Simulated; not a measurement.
**PtSSe/PtSSe (1T bilayer): converging the G0W0 gap**

Wanted: a G0W0 gap for PtSSe/PtSSe (1T bilayer) that is converged in bands and cutoff, or an estimate of the limit.

Calculated with an electronic-structure code; G0W0 on PBEsol, plane waves, PAW; PAW set soft_1.

## Step 1: The structure

The cell holds 6 atoms: 2 Pt, 2 S and 2 Se. Its edges and angles: a = 3.594 Å, b = 3.594 Å, c = 38.100 Å, α = 90.0°, β = 90.0°, γ = 120.0°. Regions: layer 1 (PtSSe), 3 atoms (1 Pt, 1 S and 1 Se); layer 2 (PtSSe), 3 atoms (1 Pt, 1 S and 1 Se). Vacuum lies along c.

The structure was relaxed with PBEsol-D3(BJ). The runs that relaxed it are not among those shown. Spin-orbit coupling is left out unless a step names it. The Coulomb interaction is cut off across the vacuum.

## Step 2: 254 empty bands, screening to 41 eV

G0W0 replaces the xc potential by the self-energy, built once from these orbitals. Only a window of levels is corrected, while the sums run over the empty bands that the input names. This step takes PAW set soft_1 files.

The input, input.yaml:

```yaml
crystal:
  lattice:
    - [3.5939179393, 0.0, 0.0]
    - [-1.7969589697, 3.1124242346, 0.0]
    - [0.0, 0.0, 38.1]
  atoms:
    - { symbol: Pt, position: [0.0, 0.0, 0.4376916655] }
    - { symbol: S, position: [0.3333333333, 0.6666666667, 0.469094015] }
    - { symbol: Se, position: [0.6666666667, 0.3333333333, 0.4024793066] }
    - { symbol: Pt, position: [0.6666666667, 0.3333333333, 0.5623057712] }
    - { symbol: S, position: [0.0, 0.0, 0.5311928772] }
    - { symbol: Se, position: [0.3333333333, 0.6666666667, 0.5975206934] }
  periodic: [true, true, false]
kpoints:
  mp_grid: { grid: [6, 6, 1] }
hamiltonian:
  xc: pbesol
  pseudopotentials: { kind: paw, paw: { folder: soft_1 }, xc_functional: pbe }
scf:
  occupations: { method: fixed }
gw:
  n_empty_bands: 254
  ecut_chi: 41
  qp_bands: [v2, c2]
  qp_kpoints: band_edges
  screening: { model: contour_deformation }
```

The run is started by

```console
> dft run input.yaml --threads 8 --pin off --max-ram 17510MiB --backend cpu --events-out ev --progress --plain --runs-dir out
```

Numbers of over 12 decimals in the logs are rounded to 6 here.

What it wrote:

```text
Engine: dft, aarch64-unknown-linux-gnu
Pseudopotentials: kind: paw
Pseudopotential: Pt, paw, valence charge 18, recommended cutoff 420 eV (normal), soft_1/Pt.paw
Pseudopotential: S, paw, valence charge 6, recommended cutoff 420 eV (normal), soft_1/S.paw
Pseudopotential: Se, paw, valence charge 16, recommended cutoff 420 eV (normal), soft_1/Se.paw
Functional definition: PBEsol
  exchange = pbesol_x
  correlation = pbesol_c
Crystal: 6 atoms, lattice volume = 426.179 Å³
Basis set: ecut = 420 eV, 8191 PW (Γ)
Bands: 48, of which v1, the nominal top of the filled ones, is band 40 counted from 1 (39 counted from 0)
Symmetry: 6 space group operations
Space group: P3m1 (ITA 156), of the structure as read, at distance tolerance 7.5e-5 Å
k-points: 7 of 36 (time reversal used)
Non-local potential: Pt, projectors of the file, l = 0: 3, l = 1: 2, l = 2: 2, l = 3: 1
Non-local potential: S, projectors of the file, l = 0: 2, l = 1: 2, l = 2: 1
Non-local potential: Se, projectors of the file, l = 0: 2, l = 1: 2, l = 2: 3, l = 3: 1
PAW form: soft (Blöchl's): semilocal exchange-correlation on the pseudo side does not see the compensation charge
PAW frozen core: Pt, regenerated for the run's functional, and the local potential with it (the file was generated under x = pbe(κ = 0.804, μ = 0.219515), c = pbe(β = 0.066725))
PAW frozen core: S, regenerated for the run's functional, and the local potential with it (the file was generated under x = pbe(κ = 0.804, μ = 0.219515), c = pbe(β = 0.066725))
PAW frozen core: Se, regenerated for the run's functional, and the local potential with it (the file was generated under x = pbe(κ = 0.804, μ = 0.219515), c = pbe(β = 0.066725))
PAW one-centre angular grid: Pt, 590 points (default); XC on 64 Gauss nodes
PAW one-centre angular grid: S, 110 points (default); XC on 64 Gauss nodes
PAW one-centre angular grid: Se, 590 points (default); XC on 64 Gauss nodes
Initial density: superposition of atomic densities (neutral atoms: chi_scale 0, normalization atom)
Initial wavefunctions: pseudopotential atomic-orbital guess
Functional: x = pbesol(κ = 0.804, μ = 0.123457), c = pbesol(β = 0.046)
SCF iter   1: F=—  HF=-37393.370189 eV  |F-HF|=—  |Δ(HF+E_count)|=         —  Δρ=4.68e-2  dr2=1.08e1  ethr=3.10e-3  ⟨swp⟩=7.4  Hψ=1561  notcnv=0  defer=38
preconditioner: auto → Resta (q_TF=auto, 2.064 Å⁻¹)  ε∞=2.6  [insulator: Δε(μ)=1.351 eV  Ē_g=9.406 eV  n_scr=54 (ndim 8)  ℏωp=11.9 eV  f_vac=0.710  ε∞_Penn≈2.6  vacuum switching on, ρ_ref=6.4e-3 e/Å³]
SCF iter   2: F=—  HF=-37392.093070 eV  |F-HF|=—  |Δ(HF+E_count)|=    1.28e0  Δρ=2.42e-2  dr2=4.71e0  ethr=3.10e-3  ⟨swp⟩=4.3  Hψ=946  notcnv=0  defer=36
SCF iter   3: F=—  HF=-37391.264111 eV  |F-HF|=—  |Δ(HF+E_count)|=   8.29e-1  Δρ=1.03e-2  dr2=4.30e-1  ethr=3.10e-3  ⟨swp⟩=3.7  Hψ=669  notcnv=0  defer=40
SCF iter   4: F=—  HF=-37391.309923 eV  |F-HF|=—  |Δ(HF+E_count)|=   4.58e-2  Δρ=6.59e-3  dr2=1.43e0  ethr=5.37e-4  ⟨swp⟩=4.1  Hψ=673  notcnv=0  defer=41  recentre
SCF iter   5: F=—  HF=-37391.224003 eV  |F-HF|=—  |Δ(HF+E_count)|=   8.59e-2  Δρ=1.95e-3  dr2=1.20e-1  ethr=5.37e-4  ⟨swp⟩=3.7  Hψ=527  notcnv=0  defer=42
SCF iter   6: F=—  HF=-37391.215642 eV  |F-HF|=—  |Δ(HF+E_count)|=   8.36e-3  Δρ=8.32e-4  dr2=4.87e-3  ethr=1.50e-4  ⟨swp⟩=3.0  Hψ=474  notcnv=0  defer=42
SCF iter   7: F=—  HF=-37391.217179 eV  |F-HF|=—  |Δ(HF+E_count)|=   1.54e-3  Δρ=7.35e-4  dr2=6.48e-3  ethr=6.09e-6  ⟨swp⟩=4.0  Hψ=745  notcnv=0  defer=42
SCF iter   8: F=—  HF=-37391.216425 eV  |F-HF|=—  |Δ(HF+E_count)|=   7.54e-4  Δρ=2.40e-4  dr2=4.74e-4  ethr=6.09e-6  ⟨swp⟩=2.4  Hψ=441  notcnv=0  defer=42
SCF iter   9: F=—  HF=-37391.216404 eV  |F-HF|=—  |Δ(HF+E_count)|=   2.14e-5  Δρ=1.03e-4  dr2=8.74e-5  ethr=5.92e-7  ⟨swp⟩=3.6  Hψ=680  notcnv=0  defer=42
SCF iter  10: F=—  HF=-37391.216403 eV  |F-HF|=—  |Δ(HF+E_count)|=   9.47e-7  Δρ=3.12e-5  dr2=4.30e-6  ethr=1.09e-7  ⟨swp⟩=2.9  Hψ=554  notcnv=0  defer=41
SCF iter  11: F=—  HF=-37391.216405 eV  |F-HF|=—  |Δ(HF+E_count)|=   2.65e-6  Δρ=8.03e-6  dr2=8.29e-7  ethr=5.38e-9  ⟨swp⟩=4.0  Hψ=789  notcnv=0  defer=41
SCF iter  12: F=—  HF=-37391.216405 eV  |F-HF|=—  |Δ(HF+E_count)|=   1.85e-7  Δρ=6.42e-6  dr2=1.33e-6  ethr=1.04e-9  ⟨swp⟩=3.3  Hψ=641  notcnv=0  defer=41
SCF iter  13: F=-37391.216405 eV  HF=-37391.216405 eV  |F-HF|=6.98e-10  |Δ(HF+E_count)|=   5.57e-8  Δρ=2.27e-6  dr2=3.97e-8  ethr=1.25e-10  ⟨swp⟩=22.1  Hψ=2251  notcnv=0
SCF 1 converged in 13 iterations: F = -37391.216405 eV  dr2 = 3.97e-8
  greatest PAW one-centre occupation: 1.000 electrons in one spin orbital (limit 2), on the Pt atom at site 3 (counted from 0), in its partial waves of l = 0
NSCF: frozen V_eff on 7 k-points
G₀W₀ screening: q 1/7
[... further progress lines ...]
SCF converged after 13 iterations
Free energy (F): -37391.216405 eV
Harris-Foulkes:  -37391.216405 eV  (|F-HF|=6.98e-10)
Internal energy: -37391.216405 eV  (E = F + TS)
E sigma→0 (E₀):  -37391.216405 eV
Fermi energy:    -4.989357 eV
--- Per-component energies (eV) ---
  E_band       = -2644.813748
  E_kinetic    = 1625.851509
  E_local      = -330838.871994  (includes V_loc(G=0)·N_el)
  E_nonlocal   = -221.986451
  E_hartree    = 164358.749373
  E_xc         = -807.506137
  E_vxc        = -888.096091  (∫ρ·V_xc dr)
  E_paw        = -24049.169214  (= ΣΔE_a)
  E_vpaw       = -1039.165817  (= ΣTr[D̂ρ^β])
  E_aug_tail   = 0.001516  (compensation charges beyond the density's cutoff)
  E_ewald      = 152539.000128
  E_core_change = 2.714865  (= ΣΔE_core)
  E_smearing   = -0.000000  (= −TS)
  E_closure    = 0.000000  (closes the sum)
  Σ components = -37391.216405   (vs F -37391.216405, Δ=0.00e0)
--- Band table (eV; the first three rows and the last of 7) ---
  k-point 0: bands = [... 36 lower, -6.0054, -5.6915, -5.6915, -5.1537, -2.6805, -2.6805, -2.3329, -2.3329, ... 4 higher]
  k-point 1: bands = [... 36 lower, -6.0179, -5.9327, -5.6794, -4.9894, -3.8022, -3.5069, -3.0792, -2.6459, ... 4 higher]
  k-point 2: bands = [... 36 lower, -6.7512, -6.4176, -6.3518, -5.9691, -3.9061, -3.2684, -3.1753, -2.6571, ... 4 higher]
  k-point 6: bands = [... 36 lower, -6.7885, -6.7497, -6.4419, -6.2211, -4.2164, -3.9155, -3.5497, -2.9858, ... 4 higher]
  ° read free of the cell's end (the report's vacuum.weakly_bound_levels)
--- G₀W₀: contour deformation, 7 samples at zero and on the imaginary axis and 2 off it, 36 q-points, 254 empty bands' worth ---
  eigenvalues of the whole cell's RPA ε∞ on this k-mesh (on a slab, of 1 + 4πα/V) = 1.2423, 6.2251, 6.2251; static W/v taken at q = 0 is 0.339099
  gw.qp_kpoints: band_edges: 6 of 7 stored k-points solved, in 1 pass; an edge of the gap read off the rows below is read off those points alone
    valence top: of the k-points left out ik 3 came nearest to being solved in a further pass, in band 40 (counted from 1, as in the quasiparticle table): it holds the edge there only if its correction is more favourable than any solved in that band by at least 1.832 eV; those differ by 0.127 eV
    conduction bottom: of the k-points left out ik 3 came nearest to being solved in a further pass, in band 41 (counted from 1, as in the quasiparticle table): it holds the edge there only if its correction is more favourable than any solved in that band by at least 1.102 eV; those differ by 0.087 eV
    ik  band        ε_KS         Σx   Σc(E_QP)       V_xc       Z   E_QP_lin       E_QP  E_QP is
     0    39     -5.6915   -18.1389     1.7952   -16.5242  0.7228    -5.5121    -5.5109  root
     0    40     -5.1537   -17.7166     1.4895   -16.4218  0.7224    -4.9603    -4.9591  root
     0    41     -2.6805   -16.9045    -2.7682   -20.4920  0.7030    -1.8265    -1.8611  root
     0    42     -2.6805   -16.9045    -2.7682   -20.4920  0.7030    -1.8265    -1.8611  root
     1    39     -5.6794   -19.9403     2.1564   -17.9574  0.7240    -5.5069    -5.5059  root
     1    40     -4.9894   -19.7468     1.6695   -18.3202  0.7271    -4.7480    -4.7464  root
     1    41     -3.8022   -16.4010    -2.3754   -19.5091  0.7300    -3.0409    -3.0695  root
     1    42     -3.5069   -16.3259    -2.5109   -19.5970  0.7249    -2.7109    -2.7467  root
     2    39     -6.3518   -21.4583     2.8413   -18.7057  0.7058    -6.2634    -6.2630  root
     2    40     -5.9691   -21.0411     2.5496   -18.6158  0.7120    -5.8454    -5.8448  root
     2    41     -3.9061   -17.0843    -2.5608   -20.4236  0.7291    -3.0943    -3.1276  root
     2    42     -3.2684   -16.0375    -2.8947   -19.7027  0.7110    -2.4591    -2.4979  root
     4    39     -5.8613   -19.7780     2.2640   -17.6294  0.7174    -5.7465    -5.7459  root
     4    40     -5.4438   -20.9709     2.2385   -18.9234  0.7227    -5.2541    -5.2528  root
     4    41     -4.0328   -15.6618    -2.5924   -18.9959  0.7307    -3.2610    -3.2911  root
     4    42     -3.7700   -16.5512    -2.6888   -20.0262  0.7270    -2.9503    -2.9838  root
     5    39     -6.3185   -22.9831     3.0701   -20.0152  0.7099    -6.2168    -6.2163  root
     5    40     -6.0730   -22.8771     2.9773   -20.0269  0.7113    -5.9466    -5.9459  root
     5    41     -3.9610   -16.3370    -2.6285   -19.7165  0.7271    -3.1774    -3.2101  root
     5    42     -3.6093   -16.1321    -2.8342   -19.7393  0.7195    -2.7980    -2.8364  root
     6    39     -6.4419   -24.6475     3.5013   -21.2451  0.7057    -6.3434    -6.3430  root
     6    40     -6.2211   -24.8842     3.5069   -21.4936  0.7063    -6.1052    -6.1047  root
     6    41     -4.2164   -16.5226    -2.7077   -19.9910  0.7274    -3.4141    -3.4557  root
     6    42     -3.9155   -16.0150    -2.7960   -19.5761  0.7239    -3.1137    -3.1503  root
```

Wall time 97 s (8 threads of Arm Neoverse V1, shared host); peak memory 4.9 GiB.

Numbers from this step:

```
bands summed                                 : 294
plane waves in the screening matrix          : 225
q-points in the mesh                         : 36
G0W0 gap on the mesh                         : 1.291 eV
k of the valence top                         : 0, 0.1667, 0
k of the conduction bottom                   : 0.3333, 0.3333, 0
starting gap on the mesh                     : 0.7730 eV
Z at the valence top                         : 0.7271
Z at the conduction bottom                   : 0.7274
least direct G0W0 gap on the computed points : 1.677 eV
```

The gap on the mesh goes from 0.77 eV to 1.29 eV, a correction of +0.52 eV. Between the two edge states, bare exchange in place of the xc potential would open the gap by 4.89 eV, and correlation takes back 4.38 eV.

## Step 3: 628 empty bands, screening to 75 eV

Another rung: the empty bands reach about as high as the screening cutoff, so the two stay in balance.

input.yaml: that of step 2 with these lines changed.

```diff
@@ -20,5 +20,6 @@
   occupations: { method: fixed }
+  convergence: { dr2_threshold: 1.0e-10 }
 gw:
-  n_empty_bands: 254
-  ecut_chi: 41
+  n_empty_bands: 628
+  ecut_chi: 75.0
   qp_bands: [v2, c2]
```

What it wrote:

```text
[...]
Crystal: 6 atoms, lattice volume = 426.179 Å³
Basis set: ecut = 420 eV, 8191 PW (Γ)
Bands: 48, of which v1, the nominal top of the filled ones, is band 40 counted from 1 (39 counted from 0)
[... 1 set-up line as in the run before ...]
[...]
k-points: 7 of 36 (time reversal used)
[...]
SCF iter   1: F=—  HF=-37393.370189 eV  |F-HF|=—  |Δ(HF+E_count)|=         —  Δρ=4.68e-2  dr2=1.08e1  ethr=3.10e-3  ⟨swp⟩=7.4  Hψ=1561  notcnv=0  defer=38
[...]
SCF iter  17: F=-37391.216405 eV  HF=-37391.216405 eV  |F-HF|=4.00e-10  |Δ(HF+E_count)|=  9.46e-11  Δρ=7.41e-8  dr2=7.68e-11  ethr=1.00e-12  ⟨swp⟩=23.1  Hψ=2035  notcnv=0
SCF 1 converged in 17 iterations: F = -37391.216405 eV  dr2 = 7.68e-11
[...]
NSCF: frozen V_eff on 7 k-points
G₀W₀ screening: q 1/7
[... further progress lines ...]
SCF converged after 17 iterations
Free energy (F): -37391.216405 eV
[...]
Internal energy: -37391.216405 eV  (E = F + TS)
E sigma→0 (E₀):  -37391.216405 eV
Fermi energy:    -4.989135 eV
[...]
--- Band table (eV; the first three rows and the last of 7) ---
  k-point 0: bands = [... 36 lower, -6.0052, -5.6913, -5.6913, -5.1535, -2.6803, -2.6803, -2.3327, -2.3327, ... 4 higher]
  k-point 1: bands = [... 36 lower, -6.0177, -5.9325, -5.6792, -4.9891, -3.8020, -3.5066, -3.0790, -2.6456, ... 4 higher]
  k-point 2: bands = [... 36 lower, -6.7510, -6.4174, -6.3516, -5.9689, -3.9059, -3.2682, -3.1751, -2.6569, ... 4 higher]
  k-point 6: bands = [... 36 lower, -6.7882, -6.7496, -6.4417, -6.2208, -4.2162, -3.9152, -3.5495, -2.9855, ... 4 higher]
  ° read free of the cell's end (the report's vacuum.weakly_bound_levels)
[...]
0    39     -5.6913   -18.1389     1.4664   -16.5242  0.7168    -5.8404    -5.8396  root
     0    40     -5.1535   -17.7167     1.1865   -16.4218  0.7146    -5.2623    -5.2619  root
     0    41     -2.6803   -16.9046    -3.0516   -20.4920  0.6968    -2.1313    -2.1444  root
     0    42     -2.6803   -16.9046    -3.0516   -20.4920  0.6968    -2.1313    -2.1444  root
     1    39     -5.6792   -19.9403     1.8352   -17.9574  0.7182    -5.8276    -5.8268  root
     1    40     -4.9891   -19.7468     1.3578   -18.3202  0.7202    -5.0580    -5.0579  root
     1    41     -3.8020   -16.4010    -2.6317   -19.5091  0.7243    -3.3160    -3.3257  root
     1    42     -3.5066   -16.3259    -2.7737   -19.5970  0.7187    -2.9970    -3.0092  root
[...]
6    39     -6.4417   -24.6474     3.2357   -21.2450  0.7003    -6.6098    -6.6084  root
     6    40     -6.2208   -24.8843     3.2406   -21.4937  0.7000    -6.3717    -6.3708  root
     6    41     -4.2162   -16.5226    -2.9419   -19.9909  0.7221    -3.6776    -3.6898  root
     6    42     -3.9152   -16.0150    -3.0415   -19.5762  0.7183    -3.3833    -3.3956  root
```

The job ended after 10 min (8 threads; peak memory 14 GiB; 80 min of CPU time).

Numbers from this step:

- bands summed: 668
- plane waves in the screening matrix: 671
- q-points in the mesh: 36
- G0W0 gap on the mesh: 1.368 eV
- k of the valence top: 0, 0.1667, 0
- k of the conduction bottom: 0.3333, 0.3333, 0
- starting gap on the mesh: 0.7729 eV
- Z at the valence top: 0.7202
- Z at the conduction bottom: 0.7221
- least direct G0W0 gap on the computed points: 1.732 eV

Against the run with 6×6×1 mesh, 254 empty bands, screening to 41 eV, PAW set soft_1 files, the gap moves by +0.08 eV.

## Step 4: Convergence and cost

Times are wall times on 8 threads of Arm Neoverse V1, shared host, good to a factor of about two.

```
 mesh           files            frequency  bands summed  cutoff (eV)  start (eV)  G0W0 (eV)    time  host memory (GiB)
6×6×1  PAW set soft_1  contour deformation           294           41       0.773      1.291    97 s                4.9
6×6×1  PAW set soft_1  contour deformation           668           75       0.773      1.368  10 min                 14
```

How the two edges are built up, in eV (the quasiparticle level is the starting level plus Σx plus Σc less Vxc):

```
      run               edge  start      Σx     Σc     Vxc     Z     QP
294 bands        valence top  -4.99  -19.75   1.67  -18.32  0.73  -4.75
294 bands  conduction bottom  -4.22  -16.52  -2.71  -19.99  0.73  -3.46
668 bands        valence top  -4.99  -19.75   1.36  -18.32  0.72  -5.06
668 bands  conduction bottom  -4.22  -16.52  -2.94  -19.99  0.72  -3.69
```

## Step 5: Outcome

| Property | Result |
| --- | --- |
| 294 bands, 41 eV | 1.291 eV |
| 668 bands, 75 eV | 1.368 eV |
| estimated limit in bands and cutoff | 1.43 eV |
| mesh and start | 6×6×1, PBEsol |

What this shows: A line in one over the bands through the two rungs gives 1.43 eV, +0.06 eV from the top rung; with two points alone it is an unchecked estimate. The rungs stand 0.14 eV (294 bands) and 0.06 eV (668 bands) from it. From 294 to 668 bands the gap moves by +0.08 eV while the time grows 6.4-fold. Σc changes by −0.31 eV at the valence top and −0.23 eV at the conduction bottom, so the levels themselves move more than the gap between them. The 6×6×1 mesh misses a band edge: over a band path and its finer mesh (run apart) the PBEsol gap is 0.49 eV, so the G0W0 gap over the zone may lie about 0.29 eV below its value on the mesh. The mesh in the plane is coarse for a sheet; gap and any exciton binding can still move on denser ones. The runs have no spin polarisation. For a closed low-spin shell that is the natural state; where a d or f shell is open it is a constraint, and the gap is then not the crystal's own. With d states at the gap, one-shot GW leans hard on its start. The many-body steps are scalar-relativistic: spin-orbit coupling is not in them.

[Paths, hosts, dates, memory and timing lines, banners, echoed tables and standing remarks are left out of the program output.]

[Logs are printed without paths, hosts, clocks, repeated set-up lines and the standing remarks that a program may print on its own settings, such as how far it seeks lower states.]

[Runs of the session that timed out or met a known fault of the program may be left out.]

[Cells called generated may have been cut or substituted from an entry of the Crystallography Open Database or the Materials Project.]

[Hosts, paths, dates, database ids (printed as entryN), source tags and the programs' standing remarks are cut or masked in the printed files.]
